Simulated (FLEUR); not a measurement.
# ScCo: energy against a fixed spin moment

Wanted: E(M) for ScCo, with its minima.

Main program and level: FLEUR MaX-R8.1; PBEsol; all-electron FLAPW, Dirac cores, scalar-relativistic bands.

### 1. Set-up

It takes space group Pm-3m (No. 221, cubic). Conventional cell: a = 3.145 Å, b = 3.145 Å, c = 3.145 Å, α = 90.00°, β = 90.00°, γ = 90.00°. Sc has 8 Co at 2.72 Å nearest. Co has 8 Sc at 2.72 Å nearest. Farther neighbours are not listed.

The settings of this session are cheaper than careful work needs (see the inputs), so it shows what such settings give, not the properties of the crystal.

### 2. Unconstrained state

The free run tells which range of moments is worth scanning.

inpgen writes inp.xml from crystal.txt; cutoffs, mixing, functional, smearing and local orbitals are then set in the file. The k list default-1 (kpts.xml, not shown) is a Γ-centred 8×8×8 mesh; where the ranks do not divide the number of points, some are split in two of half the weight.

The input, inp.xml:

```
<?xml version="1.0" encoding="UTF-8" standalone="no"?>
<fleurInput fleurInputVersion="0.39">
   <comment>
      ScCo
   </comment>
   <calculationSetup>
      <cutoffs Kmax="2.52" Gmax="6.3" GmaxXC="6.3" numbands="0"/>
      <scfLoop itmax="90" minDistance="0.00002" maxIterBroyd="15" imix="Anderson" alpha="0.05" precondParam="0.0" spinf="2.0" sdNocoIR="T"/>
      <coreElectrons ctail="T" frcor="F" kcrel="0" coretail_lmax="0"/>
      <xcFunctional name="PBEs" relativisticCorrections="F"/>
      <magnetism jspins="2"/>
      <soc l_soc="F" theta="0.0" phi="0.0" spav="F"/>
      <expertModes spex="0" secvar="F"/>
      <geometryOptimization l_f="F" forcealpha="1.0" forcemix="BFGS" epsdisp="0.00001" epsforce="0.00001"/>
      <ldaU l_linMix="F" mixParam="0.05" spinf="1.0"/>
   </calculationSetup>
   <cell>
      <bzIntegration valenceElectrons="28.0" mode="hist" fermiSmearingEnergy="0.00183747">
         <kPointListSelection listName="default-1"/>
         <xi:include xmlns:xi="http://www.w3.org/2001/XInclude" href="kpts.xml"> </xi:include>
      </bzIntegration>
      <xi:include xmlns:xi="http://www.w3.org/2001/XInclude" href="sym.xml"> </xi:include>
      <bulkLattice scale="1.0">
         <bravaisMatrix>
            <row-1>    5.9431886618669996     0.0000000000000000     0.0000000000000000</row-1>
            <row-2>    0.0000000000000000     5.9431886618669996     0.0000000000000000</row-2>
            <row-3>    0.0000000000000000     0.0000000000000000     5.9431886618669996</row-3>
         </bravaisMatrix>
      </bulkLattice>
   </cell>
   <atomSpecies>
      <species name="Scandium (Sc)" element="Sc" atomicNumber="21">
         <mtSphere radius="2.51" gridPoints="829" logIncrement="0.015"/>
         <atomicCutoffs lmax="10" lnonsphr="8"/>
         <electronConfig flipSpins="F">
            <coreConfig>(1s1/2) (2s1/2) (2p1/2) (2p3/2)</coreConfig>
            <valenceConfig>(3s1/2) (3p1/2) (3p3/2) (4s1/2) (3d3/2) (3d5/2)</valenceConfig>
            <stateOccupation state="(3d3/2)" spinUp="0.200000" spinDown="0.200000"/>
            <stateOccupation state="(3d5/2)" spinUp="0.300000" spinDown="0.300000"/>
         </electronConfig>
         <energyParameters s="4" p="4" d="3" f="4"/>
         <lo type="SCLO" l="0" n="3" eDeriv="0"/>
         <lo type="SCLO" l="1" n="3" eDeriv="0"/>
      </species>
      <species name="Cobalt (Co2.000" element="Co" atomicNumber="27">
         <mtSphere radius="2.51" gridPoints="829" logIncrement="0.015"/>
         <atomicCutoffs lmax="10" lnonsphr="8"/>
         <electronConfig flipSpins="F">
            <coreConfig>(1s1/2) (2s1/2) (2p1/2) (2p3/2)</coreConfig>
            <valenceConfig>(3s1/2) (3p1/2) (3p3/2) (4s1/2) (3d3/2) (3d5/2)</valenceConfig>
            <stateOccupation state="(3d3/2)" spinUp="1.5" spinDown="1.3"/>
            <stateOccupation state="(3d5/2)" spinUp="3.0" spinDown="1.2"/>
         </electronConfig>
         <energyParameters s="4" p="4" d="3" f="4"/>
         <lo type="SCLO" l="0" n="3" eDeriv="0"/>
         <lo type="SCLO" l="1" n="3" eDeriv="0"/>
      </species>
   </atomSpecies>
   <atomGroups>
      <atomGroup species="Scandium (Sc)">
         <relPos label="                   1">1.000/2.000 1.000/2.000 1.000/2.000</relPos>
         <force calculate="T" relaxXYZ="TTT"/>
      </atomGroup>
      <atomGroup species="Cobalt (Co2.000">
         <relPos label="                   2">.0000000000 .0000000000 .0000000000</relPos>
         <force calculate="T" relaxXYZ="TTT"/>
      </atomGroup>
   </atomGroups>
   <output dos="F" band="F" slice="F">
      <bandDOS minEnergy="-.5*Htr" maxEnergy="0.5*Htr" sigma="0.015" storeEVData="T"/>
      <plotting iplot="0" polar="F">
         <plot TwoD="T" vec1="  1.0  0.0  0.0" vec2="  0.0  1.0  0.0" vec3="  0.0  0.0  1.0" zero="  0.0  0.0  0.0" file="plot"/>
      </plotting>
      <moessbauerParams electricFieldGradient="F" isomerShift="F" coreHyperfine="F" valenceHyperfine="F"/>
   </output>
</fleurInput>
```

The input, crystal.txt:

```
ScCo
&input film=F cartesian=F /
3.14500000000  0.00000000000  0.00000000000
0.00000000000  3.14500000000  0.00000000000
0.00000000000  0.00000000000  3.14500000000
1.8897261246
1.0 1.0 1.0

2
21 0.50000000000  0.50000000000  0.50000000000
27 0.00000000000  0.00000000000  0.00000000000 : 2.000

&kpt div1=8 div2=8 div3=8 gamma=T /
```

Started as:

```sh
$ OMP_NUM_THREADS=1 inpgen -f crystal.txt > inpgen.log  # inp.xml is then edited as shown
$ OMP_NUM_THREADS=1 mpirun -n 4 fleur_MPI > fleur.log
```

Log:

```text
Welcome to FLEUR        (www.flapw.de)
      MaX-Release 8.1          (www.max-centre.eu)

 ========== k-point set info ==========
 Selected k-point list: default-1
 k-point list type: mesh
 0 x 0 x 0
 Number of k points: 36

 ------------Calculation Setup---------------------------
 Number of MPI-tasks      :            4
 Number of PE/node        :            4
 Number of OMP-threads    :            1
 k-points in parallel     :            4
 pe's per k-point         :            1
 No of k-point loops      :            9
 Eigenvalue solver        :       lapack
 Number of basis functions:           77
 Approximate size of matrices (H+S) per k-point:         0.000 GB
 --------------------------------------------------------
 Iteration:     1   Distance:      28.15071026 me/bohr^3
 Iteration:     2   Distance:      24.51040583 me/bohr^3
 Iteration:     3   Distance:      19.00461449 me/bohr^3
 Iteration:     4   Distance:      18.88118774 me/bohr^3
 Iteration:     5   Distance:       6.47000581 me/bohr^3
 Iteration:     6   Distance:      19.62283929 me/bohr^3
 Iteration:     7   Distance:       7.33933163 me/bohr^3
 Iteration:     8   Distance:       3.10032220 me/bohr^3
 Iteration:     9   Distance:       3.33369748 me/bohr^3
 Iteration:    10   Distance:       3.47639282 me/bohr^3
[... 13 iterations left out ...]
 Iteration:    24   Distance:       0.00566906 me/bohr^3
 Iteration:    25   Distance:       0.00363441 me/bohr^3
 Iteration:    26   Distance:       0.00106393 me/bohr^3
 Iteration:    27   Distance:       0.00044566 me/bohr^3
 Iteration:    28   Distance:       0.00011625 me/bohr^3
 Iteration:    29   Distance:       0.00006517 me/bohr^3
 Iteration:    30   Distance:       0.00004828 me/bohr^3
 Iteration:    31   Distance:       0.00004547 me/bohr^3
 Iteration:    32   Distance:       0.00002573 me/bohr^3
 Iteration:    33   Distance:       0.00001467 me/bohr^3

 ********************************************************************
 Run finished successfully
 Stop message:
   all done
 ********************************************************************

--- out.xml (last complete iteration) ---
<iteration numberForCurrentRun="   33" overallNumber="   33">
         <energyParameters units="Htr">
            <atomicEP atomType="1" spin="1" branch="4s" branchLowest="-1.53" branchHighest="2.03" value="0.1591042039"/>
            <atomicEP atomType="1" spin="1" branch="4p" branchLowest="-0.72" branchHighest="2.49" value="0.2663014008"/>
            <atomicEP atomType="1" spin="1" branch="3d" branchLowest="-9.99" branchHighest="0.54" value="0.2792587496"/>
            <atomicEP atomType="1" spin="1" branch="4f" branchLowest="-9.99" branchHighest="2.77" value="0.5404287186"/>
            <loAtomicEP atomType="1" spin="1" branch="3s" branchLowest="-16.95" branchHighest="-1.53" value="-1.5636263492"/>
            <loAtomicEP atomType="1" spin="1" branch="3p" branchLowest="-13.80" branchHighest="-0.72" value="-0.7818174715"/>
            <atomicEP atomType="2" spin="1" branch="4s" branchLowest="-3.25" branchHighest="1.25" value="0.1297863674"/>
            <atomicEP atomType="2" spin="1" branch="4p" branchLowest="-1.90" branchHighest="1.78" value="0.2706374045"/>
            <atomicEP atomType="2" spin="1" branch="3d" branchLowest="-9.99" branchHighest="0.26" value="0.1817916849"/>
            <atomicEP atomType="2" spin="1" branch="4f" branchLowest="-9.99" branchHighest="3.03" value="0.5907879777"/>
            <loAtomicEP atomType="2" spin="1" branch="3s" branchLowest="-32.50" branchHighest="-3.25" value="-3.2473800983"/>
            <loAtomicEP atomType="2" spin="1" branch="3p" branchLowest="-27.77" branchHighest="-1.90" value="-1.9030229956"/>
            <atomicEP atomType="1" spin="2" branch="4s" branchLowest="-1.54" branchHighest="2.02" value="0.1499217192"/>
            <atomicEP atomType="1" spin="2" branch="4p" branchLowest="-0.72" branchHighest="2.48" value="0.2568939831"/>
            <atomicEP atomType="1" spin="2" branch="3d" branchLowest="-9.99" branchHighest="0.54" value="0.2728065656"/>
            <atomicEP atomType="1" spin="2" branch="4f" branchLowest="-9.99" branchHighest="2.77" value="0.5307322642"/>
            <loAtomicEP atomType="1" spin="2" branch="3s" branchLowest="-16.95" branchHighest="-1.54" value="-1.5664214773"/>
            <loAtomicEP atomType="1" spin="2" branch="3p" branchLowest="-13.80" branchHighest="-0.72" value="-0.7848478646"/>
            <atomicEP atomType="2" spin="2" branch="4s" branchLowest="-3.23" branchHighest="1.26" value="0.1284411423"/>
            <atomicEP atomType="2" spin="2" branch="4p" branchLowest="-1.88" branchHighest="1.79" value="0.2677542146"/>
            <atomicEP atomType="2" spin="2" branch="3d" branchLowest="-9.99" branchHighest="0.28" value="0.1964180117"/>
            <atomicEP atomType="2" spin="2" branch="4f" branchLowest="-9.99" branchHighest="3.04" value="0.5867764181"/>
            <loAtomicEP atomType="2" spin="2" branch="3s" branchLowest="-32.49" branchHighest="-3.23" value="-3.2280686079"/>
            <loAtomicEP atomType="2" spin="2" branch="3p" branchLowest="-27.76" branchHighest="-1.88" value="-1.8841603454"/>
         </energyParameters>
         <bandgap value="0.0000325908" units="eV"/>
         <sumValenceSingleParticleEnergies value="-23.5858911847" units="Htr"/>
         <FermiEnergy value="0.2312008061" units="Htr"/>
         <valenceDensity>
            <mtCharges spin="1">
               <mtCharge atomType="1" total="4.6314592" s="1.1186796" p="3.0594962" d="0.4367664" f="0.0103116"/>
               <mtCharge atomType="2" total="8.4843785" s="1.2930750" p="3.1738928" d="4.0096689" f="0.0047152"/>
            </mtCharges>
            <mtCharges spin="2">
               <mtCharge atomType="1" total="4.7412744" s="1.1246234" p="3.0733186" d="0.5261492" f="0.0113162"/>
               <mtCharge atomType="2" total="8.0514509" s="1.2801728" p="3.2044571" d="3.5581953" f="0.0053202"/>
            </mtCharges>
            <spinDependentCharge spin="1" total="14.1192264" interstitial="1.0033888" mtSpheres="13.1158376"/>
            <spinDependentCharge spin="2" total="13.8807736" interstitial="1.0880482" mtSpheres="12.7927253"/>
            <totalCharge value="28.0000000000"/>
         </valenceDensity>
         <coreStates atomType="     1" atomicNumber=" 21" spin="1" kinEnergy="    356.8616965310" eigValSum="   -219.2428998495" lostElectrons=" 0.000000">
            <state n="1" l="0" j="0.5" energy="-160.8967264475" weight="1.0000000000"/>
            <state n="2" l="0" j="0.5" energy="-16.9500057031" weight="1.0000000000"/>
            <state n="2" l="1" j="0.5" energy="-13.9121762741" weight="1.0000000000"/>
            <state n="2" l="1" j="1.5" energy="-13.7419957124" weight="2.0000000000"/>
         </coreStates>
         <coreStates atomType="     1" atomicNumber=" 21" spin="2" kinEnergy="    356.8542517597" eigValSum="   -219.2455497358" lostElectrons=" 0.000000">
            <state n="1" l="0" j="0.5" energy="-160.8968453887" weight="1.0000000000"/>
            <state n="2" l="0" j="0.5" energy="-16.9507092196" weight="1.0000000000"/>
            <state n="2" l="1" j="0.5" energy="-13.9127792203" weight="1.0000000000"/>
            <state n="2" l="1" j="1.5" energy="-13.7426079536" weight="2.0000000000"/>
         </coreStates>
         <coreStates atomType="     2" atomicNumber=" 27" spin="1" kinEnergy="    624.1215391785" eigValSum="   -394.0163807304" lostElectrons=" 0.000000">
            <state n="1" l="0" j="0.5" energy="-278.2023480038" weight="1.0000000000"/>
            <state n="2" l="0" j="0.5" energy="-32.4973151002" weight="1.0000000000"/>
            <state n="2" l="1" j="0.5" energy="-28.1348153036" weight="1.0000000000"/>
            <state n="2" l="1" j="1.5" energy="-27.5909511614" weight="2.0000000000"/>
         </coreStates>
         <coreStates atomType="     2" atomicNumber=" 27" spin="2" kinEnergy="    624.2148893886" eigValSum="   -393.9857190518" lostElectrons=" 0.000000">
            <state n="1" l="0" j="0.5" energy="-278.2023833609" weight="1.0000000000"/>
            <state n="2" l="0" j="0.5" energy="-32.4879028834" weight="1.0000000000"/>
            <state n="2" l="1" j="0.5" energy="-28.1278656027" weight="1.0000000000"/>
            <state n="2" l="1" j="1.5" energy="-27.5837836024" weight="2.0000000000"/>
         </coreStates>
         <allElectronCharges>
            <spinDependentCharge spin="1" total="24.1192264" interstitial="1.0033888" mtSpheres="23.1158376"/>
            <spinDependentCharge spin="2" total="23.8807736" interstitial="1.0880482" mtSpheres="22.7927253"/>
            <totalCharge value="47.9999999989"/>
         </allElectronCharges>
         <magneticMomentsInMTSpheres units="muBohr">
            <globalMagMoment atomType="1" vec="0.00000   0.00000  -0.10982"/>
            <localMagMoment atomType="1" vec="0.00000   0.00000  -0.10982"/>
            <globalMagMoment atomType="2" vec="0.00000   0.00000   0.43293"/>
            <localMagMoment atomType="2" vec="0.00000   0.00000   0.43293"/>
         </magneticMomentsInMTSpheres>
         <moessbauerParams unitsHFF="kG" unitsIS="e/bohr^3" unitsEFG="Htr/bohr^2">
         </moessbauerParams>
         <totalEnergy value="    -2155.5333461205" units="Htr">
            <sumOfEigenvalues value="    -1250.0764405522">
               <coreElectrons value="-1226.4905493675"/>
               <valenceElectrons value="-23.5858911847"/>
            </sumOfEigenvalues>
            <densityCoulombPotentialIntegral value="-3306.2348667935"/>
            <densityEffectivePotentialIntegral value="-3432.6760796942"/>
            <chargeDenXCDenIntegral value="-96.5865643408"/>
            <FockExchangeEnergyValence value="0.0000000000"/>
            <FockExchangeEnergyCore value="0.0000000000"/>
            <atomTypeDependentContributions atomType="1">
               <electronNucleiInteractionDifferentMTs value="903.4285375599"/>
               <MadelungTerm value="-8.8779598665"/>
            </atomTypeDependentContributions>
            <atomTypeDependentContributions atomType="2">
               <electronNucleiInteractionDifferentMTs value="1669.9324121655"/>
               <MadelungTerm value="-6.1900779332"/>
            </atomTypeDependentContributions>
            <tkbTimesEntropy value="0.0004307649"/>
            <freeEnergy value="-2155.5337768854"/>
            <extrapolationTo0K value="-2155.5335615030"/>
         </totalEnergy>
         <densityConvergence units="me/bohr^3">
            <chargeDensity spin="1" distance="0.0000077519"/>
            <chargeDensity spin="2" distance="0.0000083718"/>
            <overallChargeDensity distance="0.0000067243"/>
            <spinDensity distance="0.0000146676"/>
         </densityConvergence>
      </iteration>
```

Run time: 10 s. Hardware: 4 MPI ranks of Intel Xeon 6975P-C (Granite Rapids), shared host; peak memory 0.26 GiB.

Read from the output:

```yaml
free_energy: -58655.0622 eV
program_s_band_gap_on_this_mesh_in_a_metal_only_a_level_spacing: 3.26e-5 eV
magnetization: 0.2385 μB
final_state: ferromagnetic, with opposed induced moments
largest_moment: 0.4329 μB
```

After 33 cycles the largest moment stands at 0.433 μB.

### 3. No spin polarisation

Changes to inp.xml since step 2:

```diff
@@ -10,3 +10,3 @@
       <xcFunctional name="PBEs" relativisticCorrections="F"/>
-      <magnetism jspins="2"/>
+      <magnetism jspins="1"/>
       <soc l_soc="F" theta="0.0" phi="0.0" spav="F"/>
@@ -44,3 +44,3 @@
       </species>
-      <species name="Cobalt (Co2.000" element="Co" atomicNumber="27">
+      <species name="Cobalt (Co)" element="Co" atomicNumber="27">
          <mtSphere radius="2.51" gridPoints="829" logIncrement="0.015"/>
@@ -50,4 +50,4 @@
             <valenceConfig>(3s1/2) (3p1/2) (3p3/2) (4s1/2) (3d3/2) (3d5/2)</valenceConfig>
-            <stateOccupation state="(3d3/2)" spinUp="1.5" spinDown="1.3"/>
-            <stateOccupation state="(3d5/2)" spinUp="3.0" spinDown="1.2"/>
+            <stateOccupation state="(3d3/2)" spinUp="1.400000" spinDown="1.400000"/>
+            <stateOccupation state="(3d5/2)" spinUp="2.100000" spinDown="2.100000"/>
          </electronConfig>
@@ -63,3 +63,3 @@
       </atomGroup>
-      <atomGroup species="Cobalt (Co2.000">
+      <atomGroup species="Cobalt (Co)">
          <relPos label="                   2">.0000000000 .0000000000 .0000000000</relPos>
```

Changes to crystal.txt since step 2:

```diff
@@ -10,3 +10,3 @@
 21 0.50000000000  0.50000000000  0.50000000000
-27 0.00000000000  0.00000000000  0.00000000000 : 2.000
+27 0.00000000000  0.00000000000  0.00000000000
```

Log:

```text
[banner, memory and clock lines left out]
Welcome to FLEUR        (www.flapw.de)
      MaX-Release 8.1          (www.max-centre.eu)

 ========== k-point set info ==========
 Selected k-point list: default-1
 k-point list type: mesh
 0 x 0 x 0
 Number of k points: 36

 [... set-up left out ...]
 Iteration:     1   Distance:      21.05997957 me/bohr^3
 Iteration:     2   Distance:      13.37807226 me/bohr^3
 Iteration:     3   Distance:      13.95751688 me/bohr^3
 Iteration:     4   Distance:      15.12745652 me/bohr^3
 Iteration:     5   Distance:      39.12516320 me/bohr^3
 Iteration:     6   Distance:      23.76823901 me/bohr^3
 Iteration:     7   Distance:       5.22979754 me/bohr^3
 Iteration:     8   Distance:       6.11565180 me/bohr^3
[... lines left out ...]
 Iteration:    19   Distance:       0.00165529 me/bohr^3
 Iteration:    20   Distance:       0.00211328 me/bohr^3
 Iteration:    21   Distance:       0.00016465 me/bohr^3
 Iteration:    22   Distance:       0.00003852 me/bohr^3
 Iteration:    23   Distance:       0.00002782 me/bohr^3
 Iteration:    24   Distance:       0.00000189 me/bohr^3

 ********************************************************************
 Run finished successfully
 Stop message:
   all done
 ********************************************************************

--- out.xml (last complete iteration) ---
<iteration numberForCurrentRun="   24" overallNumber="   24">
         [... left out ...]
         <bandgap value="0.0338373656" units="eV"/>
         <sumValenceSingleParticleEnergies value="-23.5913528785" units="Htr"/>
         <FermiEnergy value="0.2348152627" units="Htr"/>
         [... left out ...]
         <totalEnergy value="    -2155.5330373948" units="Htr">
            <sumOfEigenvalues value="    -1250.0917262129">
               <coreElectrons value="-1226.5003733344"/>
               <valenceElectrons value="-23.5913528785"/>
            </sumOfEigenvalues>
         [... left out ...]
            <freeEnergy value="-2155.5335747523"/>
            <extrapolationTo0K value="-2155.5333060735"/>
         </totalEnergy>
         <densityConvergence units="me/bohr^3">
            <chargeDensity spin="1" distance="0.0000018881"/>
         </densityConvergence>
      </iteration>
```

It took 5.7 s on 4 MPI ranks; peak memory 0.24 GiB.

This step gave:

* free energy: -58655.0567 eV
* program's band gap on this mesh (in a metal only a level spacing): 0.03384 eV
* final state: non-magnetic (no spin polarisation)

Its energy lies +5.5 meV a cell from the free run's.

(Part 1 of 2 ends here.)

[Logs and program files are shortened in this print: banners, set-up blocks, solver, clock and traceback lines can be left out without a mark of their own.]

[Logs are printed without paths, hosts, clocks, repeated set-up lines and the standing remarks that a program may print on its own settings, such as how far it seeks lower states.]

[Hosts, paths, dates, database ids (printed as entryN), source tags and the programs' standing remarks are cut or masked in the printed files.]

[Where a cell is said to come from a database of computed structures, the database is the Materials Project.]
